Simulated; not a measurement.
# Kohn anomalies in Pd-Rh-Pd stack of (111) layers

Wanted: frequencies of Pd-Rh-Pd stack of (111) layers solved wavevector by wavevector at several smearings. The first relaxation steps of the session are not shown, so no cell shown is the starting entry, unless a step says so.

Main program and level: unnamed code; DFT PBEsol, scalar-relativistic, plane waves, PAW; PAW set soft_1.

**1. The cell after earlier relaxation steps**

The cell holds 3 atoms: 2 Pd and 1 Rh. Its edges and angles: a = 2.666 Å, b = 2.666 Å, c = 32.576 Å, α = 90.0°, β = 90.0°, γ = 120.0°. Vacuum lies along c.

**2. Relaxing tightly for phonons**

Phonons are second derivatives about the minimum, so the remaining forces must be small: the thresholds are tightened. Earlier relaxation steps are not shown.

Input file input.yaml:

```yaml
crystal:
  lattice:
    - [2.6660204241, -2.8642e-06, 0.0]
    - [-1.3330077316, 2.3088428464, 0.0]
    - [0.0, 0.0, 32.5757230251]
  atoms:
    - { symbol: Pd, position: [0.0, 0.0, 0.1678485327] }
    - { symbol: Rh, position: [0.3333333333, 0.6666666667, 0.2361860086] }
    - { symbol: Pd, position: [0.6666666667, 0.3333333333, 0.3045234846] }
  periodic: [true, true, false]
kpoints:
  mp_grid: { grid: [12, 12, 1] }
hamiltonian:
  xc: pbesol
  pseudopotentials: { kind: paw, paw: { folder: soft_1 }, xc_functional: pbe }
scf:
  occupations: { method: methfessel_paxton, width: 0.2 }
output:
  forces: true
  stress: true
  eigenvalues: true
  write_density: true
  write_potential: true
  elf: true
  volumetric_format: npy
relax:
  adjacent_minimum: "off"
  f_tol: 0.001
  max_steps: 60
  cell: { stress_2d_tol: 0.002 }
```

Command:

```console
dft run input.yaml --threads 4 --pin off --max-ram 12288MiB --backend cpu --events-out ev --progress --plain --runs-dir out
```

Numbers of over 12 decimals in the logs are rounded to 6 here.

Output:

```text
[the first part of the log is left out]
  E_paw        = -11031.040267  (= ΣΔE_a)
  E_vpaw       = -1143.670520  (= ΣTr[D̂ρ^β])
  E_aug_tail   = 0.000487  (compensation charges beyond the density's cutoff)
  E_ewald      = 116263.219199
  E_core_change = 0.881251  (= ΣΔE_core)
  E_smearing   = 0.000635  (= −TS)
  E_closure    = -0.000000  (closes the sum)
  Σ components = -20150.694495   (vs F -20150.694495, Δ=0.00e0)
--- Forces (eV/Å), atoms counted from 1 ---
  atom   1  Pd     0.00000000     0.00000000     0.00001088
  atom   2  Rh     0.00000000     0.00000000     0.00000000
  atom   3  Pd     0.00000000    -0.00000000    -0.00001088
  max |Σ_I F_I| component: 4.63e-18 eV/Å
--- 2D stress c σ (N/m, compression-positive) ---
        0.000098       0.000000       0.000000
        0.000000       0.000098       0.000000
        0.000000       0.000000       0.000000
  P = ½ c Tr σ = 0.0001 N/m
--- Band table (eV; the first three rows and the last of 19) ---
  k-point 0: bands = ["-89.4788", "-89.4787", "-83.9194", "-55.0833", "-55.0713", "-55.0636", "-55.0636", "-55.0634", "-55.0634", "-51.7478", "-51.5187", "-51.5187", "-12.4812", "-11.1353", "-11.0980", "-8.5780", "-8.3167", "-8.3167", "-8.1654", "-8.1499", "-8.1499", "-8.0888", "-8.0888", "-6.3578", "-6.3578", "-6.2075", "-6.2075", "-5.6124", "-5.2186", "-5.2186", "-4.2720", "-0.1258"]
  k-point 1: bands = ["-89.4751", "-89.4750", "-83.9137", "-55.0944", "-55.0938", "-55.0782", "-55.0709", "-55.0707", "-55.0675", "-51.7426", "-51.5606", "-51.5287", "-12.2388", "-10.9037", "-10.8861", "-8.5945", "-8.4986", "-8.4254", "-8.1945", "-8.1521", "-8.0106", "-7.9838", "-7.9350", "-6.7955", "-6.5142", "-6.4853", "-6.1748", "-5.7217", "-5.2074", "-4.9503", "-3.3402", "0.0640"]
  k-point 2: bands = ["-89.4647", "-89.4646", "-83.8983", "-55.1771", "-55.1761", "-55.0909", "-55.0907", "-55.0655", "-55.0571", "-51.7284", "-51.6744", "-51.5559", "-11.5999", "-10.4395", "-10.2876", "-9.0132", "-8.7992", "-8.5707", "-8.2559", "-8.0598", "-7.7236", "-7.5244", "-7.5076", "-7.3486", "-7.0210", "-6.6720", "-6.1570", "-5.7797", "-5.1906", "-4.0053", "-1.9328", "0.6254"]
  k-point 18: bands = ["-89.4151", "-89.4151", "-83.8240", "-55.3789", "-55.3758", "-55.3751", "-55.3751", "-55.0056", "-55.0056", "-51.9476", "-51.9476", "-51.6602", "-9.7879", "-9.7879", "-9.7245", "-9.0534", "-9.0534", "-8.5115", "-8.1579", "-8.1579", "-8.1204", "-8.1048", "-6.7406", "-6.7406", "-5.7647", "-5.7647", "-5.2089", "1.8385", "1.8385", "2.0315", "2.4851", "3.6494"]
--- Relaxed structure (4 steps of the walk, 3 accepted, 1 SCFs on fresh bases) ---
  F+E_penalty+E_count = -20150.69449502 eV   max|allowed force component| = 1.088e-5 eV/Å   (the final SCF, on the basis selected at the relaxed cell)
  cell:  # Å, volume = 200.4050 Å³
    - [2.665274, -2.863386760778599e-6, 0]
    - [-1.332635, 2.308197, 0]
    - [0, 0, 32.5757230251]
  atoms:
    - { symbol: Pd, position: [0, 0, 0.167822] }
    - { symbol: Rh, position: [0.333333, 0.666667, 0.236186] }
    - { symbol: Pd, position: [0.666667, 0.333333, 0.304550] }
```

The job ended after 11 s (4 threads of Intel Xeon 6975P-C (Granite Rapids), shared host; peak memory 0.6 GiB).

Little changed from the start: no atom moved by 0.005 Å and no cell edge by 0.1 %.

Numbers from this step:

```
metallic on mesh  : yes
gap on the k-mesh : 0 eV
```

Electrostatic potential energy in the ca plane at fractional y = 0.000, with atoms of Pd within 0.2 Å of it. With pseudopotentials it is smooth inside the atoms' cores, unlike the true potential.

Values in eV, 5 rows by 16 columns, each cell a mean:
```
  0   0   0   0 -13 -47 -20  -6  -4  -4  -5  -1   0   0   0   0
  0   0   0   0  -4 -21  -8 -20 -11 -13 -14  -1   0   0   0   0
  0   0   0   0  -2  -8  -5 -28 -16 -19 -20  -2   0   0   0   0
  0   0   0   0  -7 -34 -11 -14  -8  -9 -10  -1   0   0   0   0
  0   0   0  -1 -16 -47 -22  -5  -3  -3  -4  -1   0   0   0   0
```
Columns run along c (16.0 Å, from fractional 0.00 to 0.49 of the cell; values clipped at the 3rd and 97th percentile), rows up along a (2.7 Å). Atoms in or near the plane, at fractional coordinates: Pd at (0.17, 0.00).

Valence density in the ca plane at fractional y = 0.000, with atoms of Pd within 0.2 Å of it. It is the smooth field of the valence electrons, not physical close to the nuclei.

Values in e/Å³, 5 rows by 16 columns, each cell a mean:
```
 0  0  0  0  1  9  2  0  0  0  0  0  0  0  0  0
 0  0  0  0  0  1  0  1  1  1  1  0  0  0  0  0
 0  0  0  0  0  0  0  1  1  1  1  0  0  0  0  0
 0  0  0  0  0  3  1  1  0  0  0  0  0  0  0  0
 0  0  0  0  1 12  2  0  0  0  0  0  0  0  0  0
```
Columns run along c (16.0 Å, from fractional 0.00 to 0.49 of the cell), rows up along a (2.7 Å). Atoms in or near the plane, at fractional coordinates: Pd at (0.17, 0.00).

ELF in the ca plane at fractional y = 0.000, with atoms of Pd within 0.2 Å of it. It is the smooth field of the valence electrons, not physical close to the nuclei.

Ten even steps from '0' (0.00) to '9' (0.44), each cell a mean:
```
00000000012369768855555444445543100000000000
00000000012358999654555444455443100000000000
00000000012345776445786445687543100000000000
00000000011344544446997555799643110000000000
00000000011345555445897555788643110000000000
00000000012347998544565444566443100000000000
00000000012369879855555444445443100000000000
00000000012379657955665433455543100000000000
```
Columns run along c (16.0 Å, from fractional 0.00 to 0.49 of the cell), rows up along a (2.7 Å). Atoms in or near the plane, at fractional coordinates: Pd at (0.17, 0.00).

**3. Wavevectors along a line: Fermi–Dirac smearing of 0.1 eV**

The smearing blurs the Fermi surface that screens the phonons; a Fermi–Dirac width is an electronic temperature.

Input file input.yaml:

```yaml
crystal:
  lattice:
    - [2.6652741789, -2.8634e-06, 0.0]
    - [-1.3326346097, 2.3081965786, 0.0]
    - [0.0, 0.0, 32.5757230251]
  atoms:
    - { symbol: Pd, position: [0.0, 0.0, 0.1678224854] }
    - { symbol: Rh, position: [0.3333333333, 0.6666666667, 0.2361860086] }
    - { symbol: Pd, position: [0.6666666667, 0.3333333333, 0.3045495319] }
  periodic: [true, true, false]
kpoints:
  mp_grid: { grid: [18, 18, 1] }
hamiltonian:
  xc: pbesol
  pseudopotentials: { kind: paw, paw: { folder: soft_1 }, xc_functional: pbe }
scf:
  occupations: { method: fermi_dirac, width: 0.1 }
output:
  eigenvalues: true
phonons:
  method: dfpt
  qpoints:
    - [0, 0, 0]
    - [0.166666667, 0.0, 0.0]
    - [0.333333333, 0.0, 0.0]
    - [0.5, 0.0, 0.0]
```

Output:

```text
Warning: crystal.symmetry: narrowed to the stabiliser of the run's FFT grids — unitary ops 12 → 6. A phonons.method: dfpt run fills in the rows of the dynamical matrix that it does not solve by its symmetry operations, which is exact only for operations that map its FFT grids onto themselves: filled in by any other, the frequencies could depend on the order in which like atoms are typed, or, by more than the grids' own error, on where the crystal sits among the grids' points. Excluded: 6 operations. The run can therefore solve more perturbations, solve them on more k-points, or both, and cost more. [rest of the remark cut]
The run solves and reports these wavevectors of phonons.qpoints, in the list's order, at another value: [0.166666667, 0.0, 0.0] as [0.166667, 0.0, 0.0], [0.333333333, 0.0, 0.0] as [0.333333, 0.0, 0.0].
[...]
Crystal: 3 atoms, lattice volume = 200.405 Å³
Basis set: ecut = 420 eV, 3991 PW (Γ), exchange–correlation on 36×36×450 points (8 copies of the dense FFT grid, shifted against one another)
Bands: 32, of which v1, the nominal top of the filled ones, is band 27 counted from 1 (26 counted from 0)
Symmetry: 12 space group operations
k-points: 37 of 324 (irreducible under 6 space group operations, time reversal used)
[...]
SCF iter   1: F=—  HF=-20156.579017 eV  |F-HF|=—  |Δ(HF+E_count)|=         —  Δρ=1.13e-1  dr2=6.07e1  ethr=3.10e-3  ⟨swp⟩=16.0  Hψ=9374  notcnv=0
[...]
SCF iter  15: F=-20150.787276 eV  HF=-20150.787276 eV  |F-HF|=3.27e-11  |Δ(HF+E_count)|=  4.40e-10  Δρ=2.72e-8  dr2=4.53e-12  ethr=1.00e-12  ⟨swp⟩=19.9  Hψ=10473  notcnv=0
SCF 1 converged in 15 iterations: F = -20150.787276 eV  dr2 = 4.53e-12
[...]
NSCF: frozen V_eff on 37 k-points
WARN: eigensolver did not converge (k=0): 1 band(s) unlocked after 2 eigensolves, warm-restarted (20 sweeps on the last) at ethr=1.77e-12 eV (storage-precision floor; scheduled 1.00e-12 eV) (lowest unlocked band 31, counted from 0; max residual 5.23e-4 eV among the unlocked bands, 5.23e-4 eV over every band; other slots of this pass that fall short are told together in one closing line; warning suppressed until the next SCF loop or pass starts)
WARN: eigensolver did not converge in 27 slots of this pass, the one above among them; of largest residual over every band (k=11): 1 band(s) unlocked (lowest unlocked band 31, counted from 0; max residual 2.79e-3 eV among the unlocked bands, 2.79e-3 eV over every band); of lowest unlocked band (k=0): band 31
[...]
DFPT response loops at q = (0, 0, 0) (fractional): preconditioner auto → none (partly filled bands, converged f_vac=0.745); β = 0.50; Broyden in place of MSR1
[...]
SCF converged after 15 iterations
Free energy (F): -20150.787276 eV
[...]
Internal energy: -20150.601721 eV  (E = F + TS)
E sigma→0 (E₀):  -20150.694498 eV
Entropy (-TS):   -0.185554 eV (-61.851 meV/atom)
Fermi energy:    -5.282544 eV
[...]
--- Band table (eV; the first three rows and the last of 37) ---
  k-point 0: bands = [... 23 lower, -6.3043, -6.3043, -6.1709, -6.1709, -5.5903, -5.1542, -5.1542, -4.2465, ... 1 higher]
  k-point 1: bands = [... 23 lower, -6.5369, -6.3724, -6.3463, -6.1464, -5.5008, -5.2067, -5.1490, -3.7286, ... 1 higher]
  k-point 2: bands = [... 23 lower, -6.9732, -6.6421, -6.5024, -6.1263, -5.7506, -5.1373, -4.6162, -2.8519, ... 1 higher]
  k-point 36: bands = [... 23 lower, -6.6802, -5.7258, -5.7258, -5.1342, 1.8958, 1.8958, 2.0884, 2.5323, ... 1 higher]
--- Phonons (Γ-DFPT): 6 representative perturbations + reference (Σ response iterations 37) ---
  ASR residual: 3.491e-4 → 0.000e0 eV/Å²; symmetrization residual: 5.041e-5 eV/Å²
  The last average, over the group as it would stand without the narrowing to the FFT grids, took up to 5.851e-6 eV/Å² of the zone centre's force constants
  ASR residual per site (eV/Å²): 1.04e-4 3.49e-4 1.15e-4
  Γ frequencies (cm⁻¹): 0.00 0.00 0.00 53.41 53.41 107.81 107.81 129.39 212.13
  non-analytic LO–TO correction: not included (Born effective charges unavailable; polar crystals: no LO–TO splitting at Γ)
--- Phonons (arbitrary-q DFPT): 4 explicit q-points ---
  q = [0, 0, 0] (of the zone-centre solve; hermiticity 4.75e-6, symmetrization 2.20e-6, taken by the last average 5.10e-7): -0.00 -0.00 -0.00 53.41 53.41 107.81 107.81 129.39 212.13
  q = [0.166667, 0, 0] (6 solved perturbations in 1485 linear systems a pass and spin channel, the states on 324 of 324 k-point pairs; hermiticity 9.98e-6, symmetrization 1.77e-9, taken by the last average 7.50e-7): 41.48 66.57 84.31 96.89 121.08 127.82 137.71 165.34 207.71
[...]
sum rule: each row above includes the acoustic sum rule's correction from the zone centre's row sums; it moved no ω² by more than (0.96 cm⁻¹)²
```

Run time: 10 min. Hardware: 4 threads; peak memory 4 GiB; 39 min of CPU time.

Each wavevector solved by linear response. The frequency by |q| along the line; 7 of 9 lines:

```
|q| along the line (Å⁻¹)  mode 1 (cm⁻¹)  mode 2 (cm⁻¹)  mode 3 (cm⁻¹)  mode 4 (cm⁻¹)  mode 5 (cm⁻¹)  mode 6 (cm⁻¹)  mode 7 (cm⁻¹)
                   0.000              0              0              0           53.4           53.4            108            108
                   0.454           41.5           66.6           84.3           96.9            121            128            138
                   0.907           74.0            107            112            130            151            154            200
                   1.361           83.4            117            136            142            148            168            213
```

**4. Phonons along a line: Fermi–Dirac smearing of 0.25 eV**

The smearing blurs the Fermi surface that screens the phonons; a Fermi–Dirac width is an electronic temperature.

Edit input.yaml of step 3 so:

```diff
@@ -16,3 +16,3 @@
 scf:
-  occupations: { method: fermi_dirac, width: 0.1 }
+  occupations: { method: fermi_dirac, width: 0.25 }
 output:
```

Wider smearing eases the sum over k-points of a metal but moves the result away from its zero-temperature value.

Output:

```text
[...]
band count auto-derived: 36 (N_el = 53.0; filled up to band 27; 32 by the electrons, moments and atoms)
[...]
Crystal: 3 atoms, lattice volume = 200.405 Å³
Basis set: ecut = 420 eV, 3991 PW (Γ), exchange–correlation on 36×36×450 points (8 copies of the dense FFT grid, shifted against one another)
Bands: 36, of which v1, the nominal top of the filled ones, is band 27 counted from 1 (26 counted from 0)
Symmetry: 12 space group operations
k-points: 37 of 324 (irreducible under 6 space group operations, time reversal used)
[...]
SCF iter   1: F=—  HF=-20157.047214 eV  |F-HF|=—  |Δ(HF+E_count)|=         —  Δρ=1.13e-1  dr2=5.99e1  ethr=3.10e-3  ⟨swp⟩=17.4  Hψ=11237  notcnv=0
[...]
SCF iter  15: F=-20151.215568 eV  HF=-20151.215568 eV  |F-HF|=5.82e-11  |Δ(HF+E_count)|=  1.09e-11  Δρ=3.30e-8  dr2=2.04e-12  ethr=1.00e-12  ⟨swp⟩=24.3  Hψ=11807  notcnv=0
SCF 1 converged in 15 iterations: F = -20151.215568 eV  dr2 = 2.04e-12
[...]
SCF converged after 15 iterations
Free energy (F): -20151.215568 eV
[...]
Internal energy: -20150.292381 eV  (E = F + TS)
E sigma→0 (E₀):  -20150.753974 eV
Entropy (-TS):   -0.923186 eV (-307.729 meV/atom)
Fermi energy:    -5.218315 eV
[...]
--- Band table (eV; the first three rows and the last of 37) ---
  k-point 0: bands = [... 23 lower, -6.2970, -6.2970, -6.1939, -6.1939, -5.6013, -5.1227, -5.1227, -4.2535, ... 5 higher]
  k-point 1: bands = [... 23 lower, -6.5527, -6.3700, -6.3507, -6.1634, -5.4754, -5.2159, -5.1178, -3.7292, ... 5 higher]
  k-point 2: bands = [... 23 lower, -6.9929, -6.6490, -6.5010, -6.1385, -5.7251, -5.1072, -4.6260, -2.8513, ... 5 higher]
  k-point 36: bands = [... 23 lower, -6.6611, -5.7370, -5.7370, -5.0877, 1.9123, 1.9123, 2.1065, 2.5353, ... 5 higher]
  ° read free of the cell's end (the report's vacuum.weakly_bound_levels)
[...]
ASR residual: 2.896e-4 → 0.000e0 eV/Å²; symmetrization residual: 8.490e-5 eV/Å²
[...]
ASR residual per site (eV/Å²): 1.40e-4 2.90e-4 1.74e-4
  Γ frequencies (cm⁻¹): 0.00 0.00 0.00 55.42 55.42 103.32 103.32 132.28 217.41
[...]
--- Phonons (arbitrary-q DFPT): 4 explicit q-points ---
[...]
```

Wall time 9.8 min (4 threads); peak memory 4.2 GiB.

Each wavevector solved by linear response. Table of frequency by |q| along the line; 7 of 9 lines:

```
|q| along the line (Å⁻¹)  mode 1 (cm⁻¹)  mode 2 (cm⁻¹)  mode 3 (cm⁻¹)  mode 4 (cm⁻¹)  mode 5 (cm⁻¹)  mode 6 (cm⁻¹)  mode 7 (cm⁻¹)
                   0.000              0              0              0           55.4           55.4            103            103
                   0.454           40.5           67.6           86.8            102            125            126            138
                   0.907           78.6            112            112            128            152            160            204
                   1.361           89.4            125            132            145            148            164            219
```

Against step 3 (now smearing width 0.25 eV), the free energy moves by -142.8 meV an atom.

**5. Wavevectors along a line: Fermi–Dirac smearing of 0.04 eV**

The smearing blurs the Fermi surface that screens the phonons; a Fermi–Dirac width is an electronic temperature.

Edit input.yaml of step 4 so:

```diff
@@ -16,3 +16,3 @@
 scf:
-  occupations: { method: fermi_dirac, width: 0.25 }
+  occupations: { method: fermi_dirac, width: 0.04 }
 output:
```

Narrower smearing comes nearer the zero-temperature value but asks more of the mesh.

Output:

```text
[...]
Crystal: 3 atoms, lattice volume = 200.405 Å³
Basis set: ecut = 420 eV, 3991 PW (Γ), exchange–correlation on 36×36×450 points (8 copies of the dense FFT grid, shifted against one another)
Bands: 32, of which v1, the nominal top of the filled ones, is band 27 counted from 1 (26 counted from 0)
Symmetry: 12 space group operations
k-points: 37 of 324 (irreducible under 6 space group operations, time reversal used)
[...]
SCF iter   1: F=—  HF=-20156.474986 eV  |F-HF|=—  |Δ(HF+E_count)|=         —  Δρ=1.14e-1  dr2=6.09e1  ethr=3.10e-3  ⟨swp⟩=17.5  Hψ=9700  notcnv=0
[...]
SCF iter  16: F=-20150.708241 eV  HF=-20150.708241 eV  |F-HF|=4.37e-10  |Δ(HF+E_count)|=  5.24e-10  Δρ=3.10e-8  dr2=2.02e-12  ethr=1.00e-12  ⟨swp⟩=20.5  Hψ=9319  notcnv=0
SCF 1 converged in 16 iterations: F = -20150.708241 eV  dr2 = 2.02e-12
[...]
SCF converged after 16 iterations
Free energy (F): -20150.708241 eV
[...]
Internal energy: -20150.679723 eV  (E = F + TS)
E sigma→0 (E₀):  -20150.693982 eV
Entropy (-TS):   -0.028518 eV (-9.506 meV/atom)
Fermi energy:    -5.297074 eV
[...]
--- Band table (eV; the first three rows and the last of 37) ---
  k-point 0: bands = [... 23 lower, -6.3115, -6.3115, -6.1640, -6.1640, -5.5858, -5.1725, -5.1725, -4.2443, ... 1 higher]
  k-point 1: bands = [... 23 lower, -6.5332, -6.3778, -6.3472, -6.1418, -5.5158, -5.2036, -5.1671, -3.7300, ... 1 higher]
  k-point 2: bands = [... 23 lower, -6.9671, -6.6413, -6.5070, -6.1236, -5.7654, -5.1549, -4.6132, -2.8541, ... 1 higher]
  k-point 36: bands = [... 23 lower, -6.6907, -5.7231, -5.7231, -5.1568, 1.8868, 1.8868, 2.0790, 2.5305, ... 1 higher]
[...]
ASR residual: 8.558e-4 → 0.000e0 eV/Å²; symmetrization residual: 3.926e-5 eV/Å²
[...]
ASR residual per site (eV/Å²): 3.86e-4 8.56e-4 3.82e-4
  Γ frequencies (cm⁻¹): 0.00 0.00 0.00 54.81 54.81 110.43 110.43 127.75 206.91
[...]
--- Phonons (arbitrary-q DFPT): 4 explicit q-points ---
[...]
```

The job ended after 10 min (4 threads; peak memory 3.9 GiB; 38 min of CPU time).

(Part 1 of 2 ends here.)

[Logs are printed without paths, hosts, clocks, repeated set-up lines and the standing remarks that a program may print on its own settings, such as how far it seeks lower states.]

[Hosts, paths, dates, database ids (printed as entryN), source tags and the programs' standing remarks are cut or masked in the printed files.]
